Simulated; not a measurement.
# Hf2Zr in the C11b ordering: electron–phonon coupling and resistivity, part 3 of 5

Each step names its level of theory.

So far. Step 3 (Tight relaxation): The largest force is now 2.9e-4 eV/Å and the largest stress component 0.0023 GPa, small enough for phonons. Step 4 (Phonons by linear response: q 2×2×2, k 6×6×6): Among the solved wavevectors the lowest mode, translations apart, is 42.2 cm⁻¹, so these are real on this k mesh.

The structure was built from a prototype and need not be the compound's stable phase.

### Step 5. Coupling and resistivity: q 2×2×2, k 6×6×6, scattering 8×8×8

Level of this step: DFT PBEsol, scalar-relativistic, plane waves, PAW.

A first run on coarse meshes.

File input.yaml:

```yaml
crystal:
  lattice:
    - [3.135180083, 0.0, -1.4644e-06]
    - [0.0, 3.135180083, -1.4644e-06]
    - [1.5675931479, 1.5675931479, 6.6505424141]
  atoms:
    - { symbol: Zr, position: [0.0, 0.0, 0.0] }
    - { symbol: Hf, position: [0.6692350019, 0.6692350019, 0.6615299962] }
    - { symbol: Hf, position: [0.3307649981, 0.3307649981, 0.3384700038] }
kpoints:
  mp_grid: { grid: [6, 6, 6] }
hamiltonian:
  xc: pbesol
scf:
  occupations: { method: methfessel_paxton, width: 0.2 }
output:
  eigenvalues: true
phonons:
  method: dfpt
  qmesh: [2, 2, 2]
  temperatures: { t_max: 1000, t_step: 50 }
  qpath:
    path:
      - [[0.0, 0.0, 0.0], [0.5, 0.5, 0.5], [0.5, 0.5, 0.75], [0.5, 0.0, 0.5], [0.0, 0.0, 0.0], [0.0, 0.0, 0.5], [0.47222074, 0.0, 0.73611037]]
      - [[0.52777926, 0.0, 0.26388963], [0.0, 0.0, 0.0]]
      - [[0.5, 0.5, 0.5], [0.52777926, 0.47222074, 0.5]]
      - [[0.47222074, 0.47222074, 0.97222074], [0.0, 0.0, 0.5]]
    npoints: 10
  electrical_resistivity:
    mesh: [8, 8, 8]
    temperatures: [20.0, 50.0, 77.0, 100.0, 150.0, 200.0, 300.0, 400.0, 600.0, 800.0]
  electron_occupations: "off"
```

The run is started by

```
$ dft run input.yaml --threads 4 --pin off --max-ram 8192MiB --backend cpu --events-out ev --progress --plain --runs-dir out
```

Numbers of over 12 decimals in the logs are rounded to 6 here.

The program printed:

```text
[...]
Crystal: 3 atoms, lattice volume = 65.371 Å³
Basis set: ecut = 420 eV, 1275 PW (Γ), exchange–correlation on 48×48×96 points (8 copies of the dense FFT grid, shifted against one another)
Bands: 39, of which v1, the nominal top of the filled ones, is band 32 counted from 1 (31 counted from 0)
Symmetry: 16 space group operations
k-points: 68 of 216 (irreducible under 4 space group operations)
[...]
SCF iter   1: F=—  HF=-35324.517882 eV  |F-HF|=—  |Δ(HF+E_count)|=         —  Δρ=3.73e-3  dr2=5.36e-3  ethr=1.77e-3  ⟨swp⟩=3.7  Hψ=7923  notcnv=0
[...]
SCF iter  10: F=-35324.518201 eV  HF=-35324.518201 eV  |F-HF|=1.46e-11  |Δ(HF+E_count)|=  7.28e-12  S|Δr|=    0.00e0  Δρ=5.04e-8  dr2=1.39e-12  ethr=1.00e-12  ⟨swp⟩=7.1  Hψ=12588  notcnv=0
SCF 1 converged in 10 iterations: F = -35324.518201 eV  dr2 = 1.39e-12
[...]
Symmetry: 4 space group operations
k-points: 68 of 216
[...]
SCF iter   2: F=-35324.518201 eV  HF=-35324.518201 eV  |F-HF|=1.46e-11  |Δ(HF+E_count)|=   2.28e-9  S|Δr|=    0.00e0  Δρ=4.84e-8  dr2=2.72e-12  ethr=1.00e-12  ⟨swp⟩=3.9  Hψ=12249  notcnv=0
SCF 2 converged in 2 iterations: F = -35324.518201 eV  dr2 = 2.72e-12
[...]
k-points: 30 of 216
SCF iter   1: F=—  HF=-35324.517882 eV  |F-HF|=—  |Δ(HF+E_count)|=         —  Δρ=3.73e-3  dr2=5.36e-3  ethr=1.77e-3  ⟨swp⟩=3.7  Hψ=3487  notcnv=0
[...]
SCF iter  10: F=-35324.518201 eV  HF=-35324.518201 eV  |F-HF|=1.46e-11  |Δ(HF+E_count)|=    0.00e0  S|Δr|=    0.00e0  Δρ=5.06e-8  dr2=1.39e-12  ethr=1.00e-12  ⟨swp⟩=3.2  Hψ=3111  notcnv=0
SCF 3 converged in 10 iterations: F = -35324.518201 eV  dr2 = 1.39e-12
[...]
SCF converged after 10 iterations
[...]
Free energy (F): -35324.518201 eV
[...]
Internal energy: -35324.511711 eV  (E = F + TS)
E sigma→0 (E₀):  -35324.516579 eV
Entropy (-TS):   -0.006490 eV (-2.163 meV/atom)
Fermi energy:    18.359890 eV
[...]
--- Band table (eV; the first three rows and the last of 68) ---
  k-point 0: bands = [... 28 lower, 15.2506, 16.6807, 16.7795, 19.4337, 19.6283, 19.6283, 19.6507, 19.7097, ... 3 higher]
  k-point 1: bands = [... 28 lower, 15.2332, 16.3704, 17.2099, 19.4798, 19.5225, 19.7154, 19.7154, 20.1840, ... 3 higher]
  k-point 2: bands = [... 28 lower, 15.1517, 16.1520, 17.7733, 19.0374, 19.9743, 19.9743, 20.0245, 20.9063, ... 3 higher]
  k-point 67: bands = [... 28 lower, 16.0683, 16.0846, 16.9207, 17.0028, 19.0660, 19.4633, 21.2896, 21.7635, ... 3 higher]
[...]
ASR residual: 2.338e-5 → 0.000e0 eV/Å²; symmetrization residual: 3.726e-8 eV/Å²
[...]
ASR residual per site (eV/Å²): 2.34e-5 9.71e-6 9.71e-6
  Γ frequencies (cm⁻¹): 0.00 0.00 0.00 89.58 89.58 96.94 96.94 120.05 144.53
--- Phonons (arbitrary-q DFPT): 6 irreducible q on the 2×2×2 mesh ---
[...]
interpolated dispersion: 94 rows × 9 modes
[...]
--- Electrical resistivity: potentials and phonons of a 2×2×2 supercell ---
  scattering by harmonic phonons alone, with no dipole-dipole term; scattering by other electrons, impurities, surfaces and spin disorder is left out, and so is spin–orbit coupling
  the resistivity is that of a variational response, whose dependence on the energy is improved iteratively
  at the Fermi level of each mesh (of a tensor a third of its trace):
           mesh   spin    states/(eV spin)  plasma energy (eV)         λ      λ_tr    ħω_log (meV)
          8×8×8                     2.2127              5.9937    1.3030    1.2755          10.020
          4×4×4                     1.8273              4.8773    1.1194    1.0874           9.840
  resistivity on the deck's mesh, µΩ·cm:
     T (K)       trace/3  mesh converged            xx            yy            zz    lowest order   relaxation time
     20.00     2.8286e-1              no     2.4815e-1     2.4815e-1     3.5229e-1       4.4240e-1         3.0711e-1
     50.00      3.9499e0              no      3.5915e0      3.5915e0      4.6669e0        4.3896e0          4.0981e0
     77.00      8.4887e0              no      7.7853e0      7.7853e0      9.8955e0        8.8183e0          8.7588e0
    100.00      1.2244e1              no      1.1259e1      1.1259e1      1.4214e1        1.2508e1          1.2615e1
    150.00      1.9981e1              no      1.8411e1      1.8411e1      2.3121e1        2.0223e1          2.0567e1
    200.00      2.7416e1              no      2.5282e1      2.5282e1      3.1684e1        2.7699e1          2.8216e1
    300.00      4.1946e1              no      3.8721e1      3.8721e1      4.8397e1        4.2363e1          4.3176e1
    400.00      5.6318e1              no      5.2036e1      5.2036e1      6.4882e1        5.6894e1          5.7984e1
    600.00      8.5023e1              no      7.8707e1      7.8707e1      9.7654e1        8.5967e1          8.7579e1
    800.00      1.1384e2              no      1.0557e2      1.0557e2      1.3037e2        1.1521e2          1.1728e2
  mean free path at 20 K (of a tensor a third of its trace): 315 nm by what each carries, 238 by the Fermi surface alone
  Hall coefficient in a weak field at 20 K (a third of the trace): -1.452e-10 m³/C (how far it moves between the two finest meshes is not known); by each state's relaxation time: -1.623e-10 m³/C; by a constant relaxation time: -9.992e-11 m³/C
[...]
the resistivity times a path that all electrons share, by the Fermi surface of the deck's mesh alone (a third of the trace): 6.708e-16 Ω·m²
  not converged in the mesh (λ; λ_tr; the resistivity at 20 K by 87.08 %; the resistivity at 50 K by 75.42 %; the resistivity at 77 K by 75.01 %; the resistivity at 100 K by 74.96 %; the resistivity at 150 K by 75.03 %; the resistivity at 200 K by 75.21 %; the resistivity at 300 K by 75.74 %; the resistivity at 400 K by 76.50 %; the resistivity at 600 K by 78.65 %; the resistivity at 800 K by 80.91 %): between neighb [...]
  vibrations of 8 cells: unjudged by the run; compare a larger repeat
  the changes of the potential over all sites missed a rigid shift's by 0.00 % (the site terms' by 0.05 %)
  between the force constants' wavevectors the phonons are obtained by Fourier interpolation alone: phonons.electron_occupations is off
```

The job ended after 4.1 min (4 threads of Intel Xeon Platinum 8375C at 2.90GHz (Ice Lake), shared host; peak memory 1.3 GiB; 15 min of CPU time).

Numbers from this step:

| Item | Value |
| --- | --- |
| resistivity at 300 K | 41.95 μΩ cm, mean of the axes |
| coupling constant λ | 1.303 |
| density of states at the Fermi level | 2.213 states/eV a spin and cell |
| log mean phonon energy ħω_log | 10.02 meV |
| transport coupling constant λ_tr | 1.283, 1.283, 1.26 (xx, yy, zz) |
| Drude plasma energy | 6.216, 6.216, 5.521 eV (xx, yy, zz) |
| resistivity times mean free path | 6, 6, 8.124 × 10⁻¹⁶ Ω m² (xx, yy, zz) |
| second-moment phonon energy ħω₂ | 11.49 meV, from the broadened α²F curve |

Some points of the scattering mesh along the symmetry lines, up to three branches each (those of largest λ), at most 39 rows; the frequencies are those of the scattering step, which can differ from the solved and plainly interpolated ones; single rows converge slowly. Mode couplings:

```
   q1   q2     q3  branch  ħω (meV)    λ_q  half width (meV)
  0.5  0.5    0.5       5     13.07  0.132             0.156
  0.5  0.5    0.5       7     14.56  0.115              0.17
  0.5  0.5    0.5       8        17  0.142             0.286
  0.5    0    0.5       1      5.93  0.342            0.0837
  0.5    0    0.5       2      6.25  0.248            0.0673
  0.5    0    0.5       8     13.94  0.259              0.35
0.125    0  0.125       1      1.34   0.79           0.00982
0.125    0  0.125       6      11.7  0.156             0.149
0.125    0  0.125       7     11.86  0.172             0.168
    0    0  0.375       1      4.35  0.144            0.0189
    0    0  0.375       2      4.35  0.144            0.0189
    0    0  0.375       6     11.53  0.117             0.108
    0    0    0.5       1      5.24  0.168            0.0321
    0    0    0.5       2      5.24  0.168            0.0321
    0    0    0.5       6     11.44  0.146             0.133
```

By its own test the run is not converged in the mesh. λ = 1.30 and 42.0 μΩ cm at 300 K. The run's own test puts 76 % between its two finest meshes on the component of the resistivity at 300 K that moves most, so it is not converged. By the run's own test λ moves by 14 % between its two finest scattering meshes.

[end of part 3 of 5]

[Logs are printed without paths, hosts, clocks, repeated set-up lines and the standing remarks that a program may print on its own settings, such as how far it seeks lower states.]

[Hosts, paths, dates, database ids (printed as entryN), source tags and the programs' standing remarks are cut or masked in the printed files.]
